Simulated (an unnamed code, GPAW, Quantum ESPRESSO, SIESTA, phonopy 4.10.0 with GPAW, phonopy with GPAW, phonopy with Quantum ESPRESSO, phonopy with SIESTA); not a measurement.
# RbSrBr3 (Pm-3m): zone-centre modes from displaced atoms, part 2 of 2

Aim: the zone-centre modes of RbSrBr3 (Pm-3m) from the forces on displaced atoms, in more than one program.

Quantum ESPRESSO 7.5; DFT PBEsol, plane waves, GBRV ultrasoft pseudopotentials (first level; the others are named where they enter).

So far, highest optical zone-centre mode (no LO-TO term) (cm⁻¹): step 5 (force constants by phonopy, Quantum ESPRESSO PBEsol (own cell)) 178; step 8 (from forces to phonons, SIESTA PBEsol SZP (own cell)) 193.

The structure was built from a prototype and need not be the compound's stable phase.

## Step 10: Forces on displaced atoms, GPAW LDA dzp

Atomic orbitals (dzp) on a grid make a smaller and less complete basis than plane waves.

This step: DFT LDA, scalar-relativistic, numerical atomic orbitals (dzp), GPAW PAW setups (GPAW 26.7.0).

File forces.py:

```python
import os
import numpy as np
from ase.io import read, write
from gpaw import GPAW, FermiDirac
from glob import glob
from ase.parallel import parprint, world

def calculator(label):
    return GPAW(mode='lcao', basis='dzp', h=0.14, xc='LDA', kpts={'size': (4, 4, 4), 'gamma': True},
                occupations=FermiDirac(0.01), convergence={'density': 1e-7}, maxiter=200, txt=label + '.txt')

forces = []
for name in sorted(glob('POSCAR-*')):
    atoms = read(name, format='vasp')
    atoms.calc = calculator(name.replace('POSCAR', 'disp'))
    forces.append(atoms.get_forces())
    parprint(name, 'energy', round(atoms.get_potential_energy(), 6), 'eV  largest force', round(float(abs(forces[-1]).max()), 5), 'eV/A', flush=True)
if world.rank == 0:
    np.save('forces.npy', np.array(forces))
```

File POSCAR:

```
Rb Sr Br
 1.0000000000000000
     5.8836497000000003    0.0000000000000000    0.0000000000000000
     0.0000000000000000    5.8836497000000003    0.0000000000000000
     0.0000000000000000    0.0000000000000000    5.8836497000000003
 Rb  Sr  Br 
   1   1   3
Direct
  0.0000000000000000  0.0000000000000000  0.0000000000000000
  0.5000000000000000  0.5000000000000000  0.5000000000000000
  0.5000000000000000  0.5000000000000000  0.0000000000000000
  0.5000000000000000  0.0000000000000000  0.5000000000000000
  0.0000000000000000  0.5000000000000000  0.5000000000000000
```

File displace.py:

```python
import phonopy
from phonopy.interface.calculator import read_crystal_structure, write_supercells_with_displacements

cell, info = read_crystal_structure('POSCAR', interface_mode='vasp')
ph = phonopy.Phonopy(cell, supercell_matrix=[1, 1, 1], primitive_matrix='P')
ph.generate_displacements(distance=0.03)
write_supercells_with_displacements('vasp', ph.supercell, ph.supercells_with_displacements)
ph.save('phonopy_disp.yaml')
print(len(ph.supercells_with_displacements), 'displaced supercells of', len(ph.supercell), 'atoms')
```

Run with:

```sh
python displace.py
mpirun -n 4 gpaw python forces.py
```

Numbers from this step:

```
net force left over, by displaced cell : 2.60e-4, 0.00148, 0.00272 eV/Å
```

The largest force components lie between 0.011 and 0.15 eV/Å.

## Step 11: From forces to phonons, GPAW LDA dzp

File phonons.py:

```python
import numpy as np
import phonopy

ph = phonopy.load('phonopy_disp.yaml', produce_fc=False, is_nac=False)
f = np.load('forces.npy')
ph.forces = f - f.mean(axis=1, keepdims=True)
ph.produce_force_constants()
ph.symmetrize_force_constants()
ph.run_qpoints([[0, 0, 0]])
print('THz', np.round(ph.qpoints.frequencies[0], 3))
ph.set_irreps([0, 0, 0], degeneracy_tolerance=0.05)
ph.show_irreps()
```

Run with:

```sh
python phonons.py
```

Numbers from this step:

* highest optical zone-centre mode (no LO-TO term): 181.5 cm⁻¹
* lowest optical zone-centre mode: -42.22 cm⁻¹

No LO-TO term; unit eigenvectors of the mass-weighted matrix. Modes at Γ, with each element's share of the kinetic energy (negative means imaginary):

```
mode  frequency (cm⁻¹)  symmetry  Rb %  Sr %  Br %
   1             -42.2       T1u    72     0    27
   2             -42.2       T1u    72     0    27
   3             -42.2       T1u    72     0    27
   4             -28.7       T2u     0     0   100
   5             -28.7       T2u     0     0   100
   6             -28.7       T2u     0     0   100
   7               0.0       T1u    21    21    58
   8               0.0       T1u    21    21    58
   9               0.0       T1u    21    21    58
  10              40.6       T1u     7    37    57
  11              40.6       T1u     7    37    57
  12              40.6       T1u     7    37    57
  13             181.5       T1u     0    42    58
  14             181.5       T1u     0    42    58
  15             181.5       T1u     0    42    58
```

The highest optical mode goes from 178 cm⁻¹ in the first level to 182 cm⁻¹ in the same cell, which was relaxed with PBEsol and not with LDA.

## Step 12: The two compared: Quantum ESPRESSO PBEsol GBRV ultrasoft 40 (own cell) and GPAW LDA dzp

Numbers from this step:

```yaml
root_mean_square_difference: 9.35 cm⁻¹
largest_difference: 13.7 cm⁻¹
```

Optical modes, paired by symmetry label. Frequencies side by side, by row:

```
q (reciprocal lattice)  mode  Quantum ESPRESSO PBEsol GBRV ultrasoft 40 (own cell) (cm⁻¹)  GPAW LDA dzp (cm⁻¹)
                 0 0 0     1                                                       -35.63               -42.22
                 0 0 0     2                                                       -35.63               -42.22
                 0 0 0     3                                                       -35.63               -42.22
                 0 0 0     4                                                       -15.04               -28.74
                 0 0 0     5                                                       -15.04               -28.74
                 0 0 0     6                                                       -15.04               -28.74
                 0 0 0    10                                                        50.95                40.58
                 0 0 0    11                                                        50.95                40.58
                 0 0 0    12                                                        50.95                40.58
                 0 0 0    13                                                        178.2                181.5
                 0 0 0    14                                                        178.2                181.5
                 0 0 0    15                                                        178.2                181.5
```

The largest difference on the solved modes is 13.7 cm⁻¹, 7.7 % of the first level's highest frequency, on a mode that goes from 15i to 29i cm⁻¹.

## Step 13: The ladder

Results are set side by side.

Optical modes at the zone centre, no LO-TO term. Levels:

```
                                               level  volume (Å³/atom)  highest (cm⁻¹)  median (cm⁻¹)  lowest optical (cm⁻¹)  imaginary modes
Quantum ESPRESSO PBEsol GBRV ultrasoft 40 (own cell)             40.73           178.2             18                  -35.6                6
                        SIESTA PBEsol SZP (own cell)              45.3           193.1           11.7                  -34.6                6
                                        GPAW LDA dzp             40.73           181.5            5.9                  -42.2                6
```

The highest mode spans 178.2 to 193.1 cm⁻¹ over the rows.

## Step 14: Summary of results

```json
{
  "space group after relaxation": "Pm-3m",
  "highest and lowest optical mode, Quantum ESPRESSO PBEsol GBRV ultrasoft 40 (own cell)": "178 and -36 cm⁻¹",
  "highest and lowest optical mode, SIESTA PBEsol SZP (own cell)": "193 and -35 cm⁻¹",
  "highest and lowest optical mode, GPAW LDA dzp": "182 and -42 cm⁻¹",
  "highest optical zone-centre mode (no LO-TO term) (first level)": "178.2 cm⁻¹"
}
```

**Reading.** With Quantum ESPRESSO PBEsol the optical modes of RbSrBr3 at the zone centre run from 36i to 178 cm⁻¹, so the structure is a saddle point at this level. Without the LO-TO term the highest polar mode is the transverse one. In the first level's cell, GPAW LDA dzp misses Quantum ESPRESSO PBEsol GBRV ultrasoft 40 by 5.2 % of its highest frequency (root mean square). Each in its own relaxed cell, SIESTA PBEsol SZP misses Quantum ESPRESSO PBEsol GBRV ultrasoft 40 by 5.0 % of its highest frequency (root mean square). SIESTA PBEsol SZP (own cell) and GPAW LDA dzp stand 4.5 % apart by the same measure. The cell of SIESTA PBEsol SZP differs by 11.2 % in volume, so its closeness in frequency holds a cancellation. Imaginary modes count as negative numbers here; near zero a small change of the force constants moves a frequency far, so these shares overstate differences in soft modes and another measure could rank the levels otherwise. Every level has imaginary modes at the zone centre, so this structure is a saddle point. No LO-TO term was added to the displaced-cell results, so polar modes near Γ lack their splitting. These are harmonic frequencies at zero temperature: anharmonic shifts and linewidths and thermal expansion are left out. The unnamed code's run uses PAW files made for PBE under another functional. The structure is a hypothetical one, built on a prototype.

[Host names and launcher messages were left out of these logs when they were recorded.]

[Logs are printed without paths, hosts, clocks, repeated set-up lines and the standing remarks that a program may print on its own settings, such as how far it seeks lower states.]

[Hosts, paths, dates, database ids (printed as entryN), source tags and the programs' standing remarks are cut or masked in the printed files.]
